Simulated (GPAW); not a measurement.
# Screening of a field by 1T-ZrS2 monolayer, part 3 of 3

How does 1T-ZrS2 monolayer screen a perpendicular field?

GPAW 26.7.0; GPAW, PAW setups; layer in a repeated cell with vacuum, relaxation of atoms and in-plane cell (the session's first sound run).

So far. Step 8 (In a field): The dipole is now 0.0305 e Å, against -2.6e-4 in the run without a field. Step 9 (Field on): The dipole is now 0.0610 e Å, against -2.6e-4 in the run without a field.

### Step 10. In a field

Level of this step: GPAW, PAW setups; slab in vacuum (GPAW).

run.py

```python
import json
import numpy as np
from ase import Atoms
from gpaw import GPAW, PW
from gpaw.external import ConstantElectricField

slab = Atoms(
    ['S', 'Zr', 'S'],
    positions=[
        [1.84068, 1.06271, 9.00000],
        [0.00000, -0.00000, 10.44814],
        [-0.00000, 2.12544, 11.89627]],
    cell=[[3.68136, -0.0, 0.0], [-1.84068, 3.18815, 0.0], [0.0, 0.0, 20.8963]],
    pbc=[True, True, False])

slab.calc = GPAW(mode=PW(400), xc='PBE', kpts={'size': (9, 9, 1), 'gamma': True},
                 occupations={'name': 'fermi-dirac', 'width': 0.05}, nbands='160%',
                 convergence={'density': 1e-05}, maxiter=200,
                 poissonsolver={'dipolelayer': 'xy'},
                 external=ConstantElectricField(0.3, [0, 0, 1]),
                 symmetry={'tolerance': 1e-3}, txt='slab.txt')
result = {}
energy = slab.get_potential_energy()
fermi = slab.calc.get_fermi_level()
v = slab.calc.get_electrostatic_potential().mean((0, 1)) - fermi
n = slab.calc.get_pseudo_density().mean((0, 1))
L = slab.cell[2, 2]
z = np.arange(len(v)) * L / len(v)
low, high = slab.positions[:, 2].min(), slab.positions[:, 2].max()
below, above = np.interp([low - 6.8, high + 6.8], z, v)
slopes = [np.interp(x, z, np.gradient(v, z)) for x in (low - 6.8, high + 6.8)]
eps = np.array([[slab.calc.get_eigenvalues(k, s) for k in range(len(slab.calc.get_ibz_k_points()))]
                for s in range(slab.calc.get_number_of_spins())]) - fermi
top, bottom = eps[eps < 0].max(), eps[eps > 0].min()
dipole = slab.get_dipole_moment()[2]
print(f'energy {energy:.4f} eV, Fermi level {fermi:.4f} eV, dipole {dipole:.5f} e A')
print(f'potential 6.8 A off the faces, from the Fermi level: lower {below:.4f} eV, upper {above:.4f} eV')
print(f'slope of the potential there: lower {slopes[0]:.5f}, upper {slopes[1]:.5f} eV/A')
print(f'nearest levels on the mesh: {top:.4f} and {bottom:.4f} eV')
print('magnetic moment', round(slab.get_magnetic_moment(), 3))
result.update(energy=energy, fermi=fermi, dipole=dipole, below=below, above=above, slopes=slopes, edges=[top, bottom],
              z=z.tolist(), v=v.tolist(), n=n.tolist(), positions=slab.positions.tolist(),
              forces=slab.get_forces(apply_constraint=False).tolist(), moments=slab.get_magnetic_moments().tolist())
json.dump(result, open('result.json', 'w'))
```

Started as:

```sh
OMP_NUM_THREADS=1 OPENBLAS_NUM_THREADS=1 python run.py
```

What it wrote:

```text
energy -20.2415 eV, Fermi level -2.7217 eV, dipole 0.09151 e A
potential 6.8 A off the faces, from the Fermi level: lower 6.5980 eV, upper 5.1872 eV
slope of the potential there: lower -0.00001, upper 0.00000 eV/A
nearest levels on the mesh: -0.5795 and 0.6366 eV
magnetic moment 0.0
```

Run time: 62 s. Hardware: 1 thread of Arm Neoverse V2, shared host; peak memory 0.28 GiB.

Electrostatic potential energy of an electron (without an applied field's), less the Fermi level, planar mean against z:

z (Å), electrostatic potential energy of an electron (without an applied field's), less the Fermi level, planar mean (eV) and a bar from the least value:
```
      0.0        5.9 #############################
      0.5        6.6 ##############################
      1.0        6.6 ##############################
      1.5        6.6 ##############################
      2.0        6.6 ##############################
      2.5        6.6 ##############################
      3.0        6.6 ##############################
      3.5        6.6 ##############################
      4.0        6.6 ##############################
      4.5        6.6 ##############################
      5.0        6.6 ##############################
      5.5        6.6 ##############################
      6.0        6.6 ##############################
      6.5        6.6 ##############################
      7.0        6.5 ##############################
      7.5        6.2 ##############################
      8.0        4.8 ############################
      8.5       -1.2 ####################
      9.0      -12.6 #####
      9.5       -6.2 ##############
     10.0      -10.1 ########
     10.5      -16.7 
     11.0       -8.5 ###########
     11.5       -8.0 ###########
     12.0      -12.3 ######
     12.5       -0.4 #####################
     13.0        4.0 ###########################
     13.5        5.0 ############################
     14.0        5.1 ############################
     14.5        5.2 ############################
     15.0        5.2 ############################
     15.5        5.2 ############################
     16.0        5.2 ############################
     16.5        5.2 ############################
     17.0        5.2 ############################
     17.5        5.2 ############################
     18.0        5.2 ############################
     18.5        5.2 ############################
     19.0        5.2 ############################
     19.5        5.2 ############################
     20.0        5.2 ############################
     20.5        5.2 ############################
```

The dipole is now 0.0915 e Å, against -2.6e-4 in the run without a field.

### Step 11. The series

The members are put on one axis.

This step: induced dipole against applied field (GPAW 26.7.0).

The dipole along the normal by field:

```
field (V/Å)  dipole along the normal (e·Å)
     -0.200                        -0.0610
     -0.100                        -0.0305
     -0.050                        -0.0152
      0.000                        -2.6e-4
      0.050                         0.0152
      0.100                         0.0305
      0.200                         0.0610
      0.300                         0.0915
```

### Step 12. A changed run

One more run, with changed settings.

This step: GPAW, PAW setups; slab in vacuum (GPAW 26.7.0).

run.py: that of step 10 with these lines changed.

```diff
@@ -4,3 +4,2 @@
 from gpaw import GPAW, PW
-from gpaw.external import ConstantElectricField
 
@@ -15,7 +14,6 @@
 
-slab.calc = GPAW(mode=PW(400), xc='PBE', kpts={'size': (9, 9, 1), 'gamma': True},
+slab.calc = GPAW(mode=PW(400), xc='PBE', kpts={'size': (1, 1, 1), 'gamma': True},
                  occupations={'name': 'fermi-dirac', 'width': 0.05}, nbands='160%',
-                 convergence={'density': 1e-05}, maxiter=200,
+                 convergence={'density': 1e-05}, maxiter=100,
                  poissonsolver={'dipolelayer': 'xy'},
-                 external=ConstantElectricField(0.3, [0, 0, 1]),
                  symmetry={'tolerance': 1e-3}, txt='slab.txt')
```

What it wrote:

```text
energy -14.6719 eV, Fermi level -2.4550 eV, dipole -0.00026 e A
potential 6.8 A off the faces, from the Fermi level: lower 5.7828 eV, upper 5.7869 eV
slope of the potential there: lower -0.00000, upper 0.00000 eV/A
nearest levels on the mesh: -0.7347 and 0.7342 eV
magnetic moment 0.0
```

Run time: 3.6 s. Hardware: 1 thread; peak memory 0.17 GiB.

The run finished. A setting was moved off its sound value on purpose, so it serves as a test and not as the result.

The fault put into the input: one k-point (kpts = [1, 1]).

The two runs compared:

```
                    quantity  this run  sound run  difference
    upper work function (eV)    5.7869     5.8902      -0.103
    lower work function (eV)    5.7828     5.8861      -0.103
upper ionisation energy (eV)    6.5217     6.4696      0.0521
```

One result that differs is the lower work function, 5.78 eV against 5.89 eV.

### Step 13. Outcome

- work function, both faces (Fermi level placed in the gap by the smearing): 5.89 eV
- ionisation energy from the upper face (highest filled level on the mesh): 6.47 eV
- electron affinity from the upper face (lowest empty Kohn-Sham level on the mesh): 5.25 eV
- dipole along the normal: -2.6e-4 e Å
- induced dipole per field: 0.305 e Å per V/Å
- out-of-plane polarisability per area, α/(ε0 A): 4.70 Å

**Reading.** The field induces 0.305 e Å per V/Å, a polarisable thickness α/(ε0 A) of 4.70 Å beside 2.90 Å between the outermost nuclei. A perfect conductor would give the distance between its two image planes; a dielectric of thickness t gives t(1 - 1/ε). The levels nearest the Fermi level on the mesh lie 1.22 eV apart, so the slab is gapped there: the smearing puts the Fermi level inside the gap, and from either face the ionisation energy is the work function plus 0.58 eV. Both are Kohn-Sham levels on the mesh, and semilocal gaps are too small, so the affinity tends to come out too large and the ionisation energy too small. The induced dipole is linear in the field over this range. The small printed dipole stands for a step of 4.0 meV from the lower to the upper face, and the probes find 4.1 meV; values this small are near the numerical noise of both. The layer's cell and atoms come from the relaxation; spin-orbit coupling and temperature are left out.

[Logs are printed without paths, hosts, clocks, repeated set-up lines and the standing remarks that a program may print on its own settings, such as how far it seeks lower states.]

[Hosts, paths, dates, database ids (printed as entryN), source tags and the programs' standing remarks are cut or masked in the printed files.]
